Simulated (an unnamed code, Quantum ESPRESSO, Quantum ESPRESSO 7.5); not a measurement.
# 2H-TaOSe, 1 layer in an electric field

Aim: how 2H-TaOSe, 1 layer screens a field along its normal, and what the field does to its bands.

Program: Quantum ESPRESSO 7.5. Level of theory: plane-wave DFT, PBE, GBRV ultrasoft pseudopotentials (geometry and cross-check by the unnamed code with PAW datasets; geometry under PBE). Results are calculated unless marked as measured.

Most raw output is cut from this account.

### Step 1. Starting point

The cell holds 3 atoms: 1 Se, 1 Ta and 1 O. Cell: a = 3.247 Å, b = 3.247 Å, c = 20.182 Å, α = 90.0°, β = 90.0°, γ = 120.0°. It derives from TaOSe. Vacuum lies along c.

As a file:

```cif
data_structure
_symmetry_space_group_name_H-M 'P 1'
_symmetry_Int_Tables_number 1
_cell_length_a 3.2471
_cell_length_b 3.2471
_cell_length_c 20.1823
_cell_angle_alpha 90.000
_cell_angle_beta 90.000
_cell_angle_gamma 120.000
_cell_volume 184.28
loop_
_atom_site_label
_atom_site_type_symbol
_atom_site_fract_x
_atom_site_fract_y
_atom_site_fract_z
_atom_site_occupancy
Se1 Se 0.33333 0.66667 0.42116 1
Ta2 Ta 0.00000 0.00000 0.52085 1
O3 O 0.33333 0.66667 0.57884 1
```

This sheet is a model structure: its symmetry is held, and its stability is not tested here.

This run has no spin polarisation although its electron count is odd. A spin-polarised state was not tried and may lie lower.

### Step 2. Relaxation with the unnamed code

The geometry comes first, from a plane-wave PAW code, so that the later runs on this slab share one structure.

Contents of input.yaml:

```yaml
crystal:
  lattice:
    - [3.24706, 0.0, 0.0]
    - [-1.62353, 2.8120364476, 0.0]
    - [0.0, 0.0, 20.182286152]
  atoms:
    - { symbol: Se, position: [0.3333333333, 0.6666666667, 0.4211614054] }
    - { symbol: Ta, position: [0.0, 0.0, 0.5208514304] }
    - { symbol: O, position: [0.3333333333, 0.6666666667, 0.5788385946] }
kpoints:
  mp_grid: { grid: [12, 12, 1] }
hamiltonian:
  xc: pbe
scf:
  occupations: { method: fermi_dirac, width: 0.05 }
  convergence: { dr2_threshold: 1.0e-08 }
efield:
  axis: 3
  dipole_correction: true
  ramp_position: 0.97
  ramp_width: 0.04
relax:
  f_tol: 0.01
  cell: { fix: [c, alpha, beta] }
output:
  write_potential: true
  write_density: true
  volumetric_format: npy
```

Launch:

```
dft run input.yaml --threads 4 --pin off --max-ram 8192MiB --backend cpu --events-out ev --progress --plain --runs-dir out
```

It took 10 s on 4 threads of Arm Neoverse V2, shared host; peak memory 0.5 GiB.

Relaxation path:

```
step  energy less that of the first step (eV)  largest force component (eV/Å)  pressure (GPa)  volume (Å³)
   1                                   0.0000                          2.7160           -4.48       184.28
   2                                  -0.5243                          1.0299           -0.32       182.35
   3                                  -0.5492                          0.1356           -0.08       180.32
   4                                  -0.5497                          0.0345            0.00       180.89
   5                                  -0.5499                          0.0018            0.01       180.66
  6*                                  -0.5484                          0.0018           -0.01       180.66
```

Relaxation steps marked * repeat the geometry before them on a plane-wave basis chosen anew for their cell, so energy and pressure can jump there.

Forces are held to the 6 operations that the run works with; a distortion that breaks them can't arise in this run.

```
cell as run  before  after  change
      a (Å)   3.247  3.215  -1.0 %
      b (Å)   3.247  3.215  -1.0 %
```

The atoms that moved most (Å, along periodic axes as changes of fractional coordinates times the final cell, across vacuum about the mean position):

```
atom     dx     dy      dz  length
 Se1  0.000  0.000   0.185   0.185
  O3  0.000  0.000  -0.167   0.167
 Ta2  0.000  0.000  -0.018   0.018
```

Final coordinates:

```cif
data_structure
_symmetry_space_group_name_H-M 'P 1'
_symmetry_Int_Tables_number 1
_cell_length_a 3.2150
_cell_length_b 3.2150
_cell_length_c 20.1823
_cell_angle_alpha 90.000
_cell_angle_beta 90.000
_cell_angle_gamma 120.000
_cell_volume 180.66
loop_
_atom_site_label
_atom_site_type_symbol
_atom_site_fract_x
_atom_site_fract_y
_atom_site_fract_z
_atom_site_occupancy
Se1 Se 0.33333 0.66667 0.43033 1
Ta2 Ta 0.00000 0.00000 0.51997 1
O3 O 0.33333 0.66667 0.57055 1
```

Numbers from this step:

```
free energy                     : -15970.6629 eV
energy at zero smearing         : -15970.6444 eV
smearing term TS                : 0.03694 eV
Fermi energy                    : -0.4949 eV
symmetry operations             : 6
work function of the upper face : 5.476 eV
work function of the lower face : 5.130 eV
dipole along the normal         : -0.01709 e·Å
```

### Step 3. Self-consistent run: no field

The zero-field run is the reference. tefield and dipfield are on already, so that all runs share k-points and boundary.

Level of this step: plane-wave DFT, PBE, GBRV ultrasoft pseudopotentials (Quantum ESPRESSO 7.5).

Contents of f0.in:

```
&control
  prefix = 'f0'
  outdir = './out'
  pseudo_dir = './pseudo'
  calculation = 'scf'
  tprnfor = .true.
  tefield = .true.
  dipfield = .true.
/
&system
  ibrav = 0
  nat = 3
  ntyp = 3
  ecutwfc = 40
  ecutrho = 200
  occupations = 'smearing'
  smearing = 'fd'
  degauss = 0.004
  edir = 3
  emaxpos = 0.97
  eopreg = 0.04
  eamp = 0.0
/
&electrons
  conv_thr = 1e-09
  mixing_beta = 0.4
  electron_maxstep = 120
  mixing_mode = 'plain'
/
ATOMIC_SPECIES
  Se  78.9710  se_pbe_v1.uspp.F.UPF
  Ta  180.9479  ta_pbe_v1.uspp.F.UPF
  O   15.9990  o_pbe_v1.2.uspp.F.UPF
CELL_PARAMETERS angstrom
  3.21503995074146 0.00000000000000 -0.00000000000000
  -1.60751997537073 2.78430627152397 0.00000000000000
  -0.00000000000000 0.00000000000000 20.18228615200000
ATOMIC_POSITIONS crystal
  Se  0.333333333333 0.666666666667 0.430332156954
  Ta  -0.000000000000 -0.000000000000 0.519970306048
  O   0.333333333333 0.666666666667 0.570548967398
K_POINTS automatic
  12 12 1 0 0 0
```

Launch:

```
OMP_NUM_THREADS=1 mpirun -n 4 pw.x -nk 4 -in f0.in > f0.out
```

Numbers from this step:

| Quantity | Value |
| --- | --- |
| free energy | -2965.4561 eV |
| energy at zero smearing | -2965.4354 eV |
| Fermi energy | -0.8123 eV |
| dipole along the normal | -0.01736 e·Å |

The run needed 12 iterations to bring the estimated error under 1e-09 Ry; the largest force on any atom, held or free, is 0.04 eV/Å.

### Step 4. Potential by pp.x

plot_num = 11 writes the bare and Hartree potential. It leaves out exchange and correlation, which fade slowly, so it flattens close to the surface.

Contents of f0.pot.in:

```
&inputpp
  prefix = 'f0'
  outdir = './out'
  filplot = 'f0.pot.dat'
  plot_num = 11
/
```

Launch:

```
OMP_NUM_THREADS=1 mpirun -n 4 pp.x -in f0.pot.in > f0.pot.out
```

Read from the output:

| Item | Value |
| --- | --- |
| work function of the upper face | 5.478 eV |
| slope of the potential above | 1.60e-5 eV/Å |
| upper vacuum line continued to the top atoms, over the Fermi level | 5.478 eV |
| work function of the lower face | 5.127 eV |
| slope of the potential below | -2.38e-5 eV/Å |
| lower vacuum line continued to the bottom atoms, over the Fermi level | 5.127 eV |

The vacuum is flat to 0.1 meV/Å, so its level is well defined. Inside the slab the curve depends on the local part of the pseudopotentials; only the vacuum level has a meaning of its own.

### Step 5. Band structure: no field

The density is frozen and the levels are solved along a path.

f0.bands.in, as its differences from the input of step 3:

```diff
@@ -1,7 +1,6 @@
 &control
-  prefix = 'f0'
+  prefix = 'f0.bands'
   outdir = './out'
   pseudo_dir = './pseudo'
-  calculation = 'scf'
-  tprnfor = .true.
+  calculation = 'bands'
   tefield = .true.
@@ -22,8 +21,9 @@
   eamp = 0.0
+  nbnd = 18
 /
 &electrons
-  conv_thr = 1e-09
+  conv_thr = 1e-07
   mixing_beta = 0.4
   electron_maxstep = 120
-  mixing_mode = 'plain'
+  mixing_mode = 'local-TF'
 /
@@ -41,3 +41,7 @@
   O   0.333333333333 0.666666666667 0.570548967398
-K_POINTS automatic
-  12 12 1 0 0 0
+K_POINTS crystal_b
+4
+  0.0000000000 0.0000000000 0.0000000000 14
+  0.5000000000 0.0000000000 0.0000000000 14
+  0.3333333333 0.3333333333 0.0000000000 14
+  0.0000000000 0.0000000000 0.0000000000 1
```

Launch:

```
cp -r out/f0.save out/f0.bands.save
cp out/f0.xml out/f0.bands.xml
OMP_NUM_THREADS=1 mpirun -n 4 pw.x -nk 4 -in f0.bands.in > f0.bands.out
```

Band numbers count within the set of bands kept for display. The electronic bands at the labelled points (eV, zero at the Fermi level; # counts the bands kept):

```
  point     #3     #4     #5     #6     #7    #8    #9   #10
      Γ  -5.30  -2.93  -0.63  -0.63   1.26  3.28  3.57  3.57
halfway  -5.02  -3.25  -2.28  -1.13   0.16  2.62  3.32  3.91
      M  -4.93  -4.63  -2.04  -1.24  -0.24  2.90  3.74  3.77
halfway  -4.75  -4.44  -2.68  -2.03   0.05  2.61  3.63  4.30
      K  -4.64  -4.47  -3.77  -2.05  -0.01  2.29  3.71  4.89
halfway  -5.00  -3.34  -2.38  -1.67   0.09  2.64  3.33  3.91
      Γ  -5.30  -2.93  -0.63  -0.63   1.26  3.28  3.57  3.57
```

### Step 6. Self-consistent run: field 0.1 V/Å

eamp is the field in Hartree atomic units (1 a.u. = 51.42 V/Å). With dipfield on, it is the field in the vacuum beside an isolated sheet. The run starts from the density of the one before.

f1.in, as its differences from the input of step 3:

```diff
@@ -1,3 +1,3 @@
 &control
-  prefix = 'f0'
+  prefix = 'f1'
   outdir = './out'
@@ -21,3 +21,3 @@
   eopreg = 0.04
-  eamp = 0.0
+  eamp = 0.00194469
 /
@@ -28,2 +28,3 @@
   mixing_mode = 'plain'
+  startingpot = 'file'
 /
```

Launch:

```
cp -r out/f0.save out/f1.save
OMP_NUM_THREADS=1 mpirun -n 4 pw.x -nk 4 -in f1.in > f1.out
```

This step gave:

| Item | Value |
| --- | --- |
| free energy | -2965.4554 eV |
| energy at zero smearing | -2965.4347 eV |
| Fermi energy | -0.8158 eV |
| dipole along the normal | 0.004851 e·Å |

The dipole goes from -0.0174 to 0.0049 e Å, 0.2221 e Å per V/Å.

### Step 7. Electrostatic potential

Contents of f1.pot.in:

```
&inputpp
  prefix = 'f1'
  outdir = './out'
  filplot = 'f1.pot.dat'
  plot_num = 11
/
```

Launch:

```
OMP_NUM_THREADS=1 mpirun -n 4 pp.x -in f1.pot.in > f1.pot.out
```

This step gave:

| Property | Result |
| --- | --- |
| slope of the potential above | 0.1000 eV/Å |
| upper vacuum line continued to the top atoms, over the Fermi level | 5.422 eV |
| slope of the potential below | 0.09997 eV/Å |
| lower vacuum line continued to the bottom atoms, over the Fermi level | 5.237 eV |

The slope in the vacuum is 0.100 eV/Å for an applied 0.10 V/Å, as it should be.

### Step 8. SCF with pw.x: field 0.2 V/Å

f2.in, as its differences from the input of step 6:

```diff
@@ -1,3 +1,3 @@
 &control
-  prefix = 'f1'
+  prefix = 'f2'
   outdir = './out'
@@ -21,3 +21,3 @@
   eopreg = 0.04
-  eamp = 0.00194469
+  eamp = 0.00388938
 /
```

Launch:

```
cp -r out/f0.save out/f2.save
OMP_NUM_THREADS=1 mpirun -n 4 pw.x -nk 4 -in f2.in > f2.out
```

This step gave:

| Item | Value |
| --- | --- |
| free energy | -2965.4570 eV |
| energy at zero smearing | -2965.4363 eV |
| Fermi energy | -0.8201 eV |
| dipole along the normal | 0.02713 e·Å |

The dipole goes from -0.0174 to 0.0271 e Å, 0.2225 e Å per V/Å.

### Step 9. Potential by pp.x

Contents of f2.pot.in:

```
&inputpp
  prefix = 'f2'
  outdir = './out'
  filplot = 'f2.pot.dat'
  plot_num = 11
/
```

Launch:

```
OMP_NUM_THREADS=1 mpirun -n 4 pp.x -in f2.pot.in > f2.pot.out
```

Numbers from this step:

| Quantity | Value |
| --- | --- |
| slope of the potential above | 0.2000 eV/Å |
| upper vacuum line continued to the top atoms, over the Fermi level | 5.366 eV |
| slope of the potential below | 0.2000 eV/Å |
| lower vacuum line continued to the bottom atoms, over the Fermi level | 5.348 eV |

The slope in the vacuum is 0.200 eV/Å for an applied 0.20 V/Å, as it should be.

### Step 10. Band structure: field 0.2 V/Å

f2.bands.in, as its differences from the input of step 5:

```diff
@@ -1,3 +1,3 @@
 &control
-  prefix = 'f0.bands'
+  prefix = 'f2.bands'
   outdir = './out'
@@ -20,3 +20,3 @@
   eopreg = 0.04
-  eamp = 0.0
+  eamp = 0.00388938
   nbnd = 18
```

Launch:

```
cp -r out/f2.save out/f2.bands.save
cp out/f2.xml out/f2.bands.xml
OMP_NUM_THREADS=1 mpirun -n 4 pw.x -nk 4 -in f2.bands.in > f2.bands.out
```

Band numbers count within the set of bands kept for display. Electronic bands along the path, in eV, zero at the Fermi level; # counts the bands kept:

```
  point     #3     #4     #5     #6     #7    #8    #9   #10
      Γ  -5.28  -2.95  -0.64  -0.64   1.25  3.28  3.56  3.56
halfway  -5.01  -3.26  -2.31  -1.14   0.16  2.61  3.31  3.92
      M  -4.92  -4.61  -2.06  -1.25  -0.24  2.89  3.74  3.76
halfway  -4.74  -4.43  -2.70  -2.05   0.05  2.61  3.61  4.28
      K  -4.63  -4.48  -3.78  -2.07  -0.02  2.29  3.69  4.87
halfway  -4.99  -3.35  -2.40  -1.69   0.09  2.63  3.32  3.92
      Γ  -5.28  -2.95  -0.64  -0.64   1.25  3.28  3.56  3.56
```

Upper empty bands that drop with the field can be states of the vacuum, held by the sawtooth; they depend on the cell's width.

### Step 11. Ground state: field 0.3 V/Å

f3.in, as its differences from the input of step 8:

```diff
@@ -1,3 +1,3 @@
 &control
-  prefix = 'f2'
+  prefix = 'f3'
   outdir = './out'
@@ -21,3 +21,3 @@
   eopreg = 0.04
-  eamp = 0.00388938
+  eamp = 0.00583407
 /
```

Launch:

```
cp -r out/f0.save out/f3.save
OMP_NUM_THREADS=1 mpirun -n 4 pw.x -nk 4 -in f3.in > f3.out
```

This step gave:

```
free energy             : -2965.4609 eV
energy at zero smearing : -2965.4401 eV
Fermi energy            : -0.8251 eV
dipole along the normal : 0.04940 e·Å
```

The dipole goes from -0.0174 to 0.0494 e Å, 0.2226 e Å per V/Å.

### Step 12. Electrostatic potential

Contents of f3.pot.in:

```
&inputpp
  prefix = 'f3'
  outdir = './out'
  filplot = 'f3.pot.dat'
  plot_num = 11
/
```

Launch:

```
OMP_NUM_THREADS=1 mpirun -n 4 pp.x -in f3.pot.in > f3.pot.out
```

Read from the output:

| Property | Result |
| --- | --- |
| slope of the potential above | 0.3000 eV/Å |
| upper vacuum line continued to the top atoms, over the Fermi level | 5.311 eV |
| slope of the potential below | 0.3000 eV/Å |
| lower vacuum line continued to the bottom atoms, over the Fermi level | 5.461 eV |

The slope in the vacuum is 0.300 eV/Å for an applied 0.30 V/Å, as it should be.

Each curve counts from the Fermi level of its own run.

The runs together. Potential energy against z:

```
z (Å)  potential at 0 V/Å (eV)  potential at 0.1 V/Å (eV)  potential at 0.2 V/Å (eV)  potential at 0.3 V/Å (eV)
    0                     5.21                       4.85                       4.48                       4.12
    1                     5.13                       4.47                       3.81                       3.16
    2                     5.13                       4.57                       4.01                       3.46
    3                     5.13                       4.67                       4.21                       3.76
    4                     5.13                       4.77                       4.41                       4.06
    5                     5.13                       4.87                       4.61                       4.35
    6                     5.11                       4.95                       4.79                       4.63
    7                     4.78                       4.71                       4.64                       4.57
    8                    -2.22                      -2.24                      -2.25                      -2.27
    9                    -13.2                      -13.2                      -13.2                      -13.2
   10                    -6.95                      -6.96                      -6.97                      -6.97
   11                    -8.63                      -8.62                      -8.62                      -8.62
   12                    0.781                      0.805                      0.830                      0.854
   13                     5.35                       5.45                       5.54                       5.64
   14                     5.47                       5.67                       5.86                       6.05
   15                     5.48                       5.77                       6.06                       6.36
   16                     5.48                       5.87                       6.26                       6.66
   17                     5.48                       5.97                       6.46                       6.96
   18                     5.48                       6.07                       6.66                       7.26
   19                     5.48                       6.17                       6.86                       7.56
   20                     5.29                       5.26                       5.23                       5.21
```

### Step 13. Band structure: field 0.3 V/Å

f3.bands.in, as its differences from the input of step 10:

```diff
@@ -1,3 +1,3 @@
 &control
-  prefix = 'f2.bands'
+  prefix = 'f3.bands'
   outdir = './out'
@@ -20,3 +20,3 @@
   eopreg = 0.04
-  eamp = 0.00388938
+  eamp = 0.00583407
   nbnd = 18
```

Launch:

```
cp -r out/f3.save out/f3.bands.save
cp out/f3.xml out/f3.bands.xml
OMP_NUM_THREADS=1 mpirun -n 4 pw.x -nk 4 -in f3.bands.in > f3.bands.out
```

Band numbers count within the set of bands kept for display. The electronic bands at the labelled points (eV, zero at the Fermi level; # counts the bands kept):

```
  point     #3     #4     #5     #6     #7    #8    #9   #10
      Γ  -5.28  -2.96  -0.64  -0.64   1.25  3.24  3.56  3.56
halfway  -5.00  -3.26  -2.32  -1.15   0.16  2.60  3.30  3.92
      M  -4.91  -4.60  -2.07  -1.26  -0.23  2.89  3.74  3.75
halfway  -4.73  -4.43  -2.70  -2.06   0.05  2.60  3.61  4.27
      K  -4.63  -4.49  -3.78  -2.07  -0.02  2.29  3.68  4.86
halfway  -4.98  -3.35  -2.41  -1.70   0.09  2.62  3.32  3.92
      Γ  -5.28  -2.96  -0.64  -0.64   1.25  3.24  3.56  3.56
```

Upper empty bands that drop with the field can be states of the vacuum, held by the sawtooth; they depend on the cell's width.

### Step 14. Valence density

plot_num = 0 writes the valence density.

Contents of f0.rho.in:

```
&inputpp
  prefix = 'f0'
  outdir = './out'
  filplot = 'f0.rho.dat'
  plot_num = 0
/
```

Launch:

```
OMP_NUM_THREADS=1 mpirun -n 4 pp.x -in f0.rho.in > f0.rho.out
```

This step gave:

* electrons by integration: 25.00 e

Mean over planes. Valence density, planar mean against z:

```
z (Å)  valence density, planar mean (e/Å³)
  5.0                               4.0e-5
  5.5                               1.8e-4
  6.0                               8.4e-4
  6.5                              0.00386
  7.0                               0.0183
  7.5                               0.0814
  8.0                                0.264
  8.5                                0.358
  9.0                                0.394
  9.5                                0.399
 10.0                                0.770
 10.5                                0.990
 11.0                                0.972
 11.5                                0.865
 12.0                                0.341
 12.5                               0.0547
 13.0                              0.00853
 13.5                              0.00148
 14.0                               2.6e-4
 14.5                               4.8e-5
```

Valence density in the ca plane at fractional y = 0.667, with atoms of Se and O within 0.2 Å of it. It is the smooth field of the valence electrons, not physical close to the nuclei.

Values in e/Å³, 5 rows by 16 columns, each cell a mean:
```
0.0 0.0 0.0 0.0 0.0 0.0 0.1 0.2 0.4 0.4 0.1 0.0 0.0 0.0 0.0 0.0
0.0 0.0 0.0 0.0 0.0 0.0 0.2 0.4 0.4 0.4 0.2 0.0 0.0 0.0 0.0 0.0
0.0 0.0 0.0 0.0 0.0 0.1 0.5 0.7 0.4 1.7 2.2 0.1 0.0 0.0 0.0 0.0
0.0 0.0 0.0 0.0 0.0 0.1 0.6 1.0 0.4 2.4 3.2 0.1 0.0 0.0 0.0 0.0
0.0 0.0 0.0 0.0 0.0 0.0 0.3 0.6 0.4 0.5 0.5 0.0 0.0 0.0 0.0 0.0
```
Columns run along c (16.0 Å, from fractional 0.08 to 0.87 of the cell), rows up along a (3.2 Å). Atoms in or near the plane, at fractional coordinates: Se at (0.43, 0.33), O at (0.57, 0.33).

The density integrates to 25.000 electrons, as the 25 of the input ask.

### Step 15. Density by pp.x

Contents of f2.rho.in:

```
&inputpp
  prefix = 'f2'
  outdir = './out'
  filplot = 'f2.rho.dat'
  plot_num = 0
/
```

Launch:

```
OMP_NUM_THREADS=1 mpirun -n 4 pp.x -in f2.rho.in > f2.rho.out
```

(Continued in part 2 of 2.)

[Logs are printed without paths, hosts, clocks, repeated set-up lines and the standing remarks that a program may print on its own settings, such as how far it seeks lower states.]

[Hosts, paths, dates, database ids (printed as entryN), source tags and the programs' standing remarks are cut or masked in the printed files.]

[Maps of the electrostatic potential energy from the unnamed code leave out the sawtooth potential of an applied field or a dipole correction, so their vacuum need not be flat; planar profiles and work functions include it.]
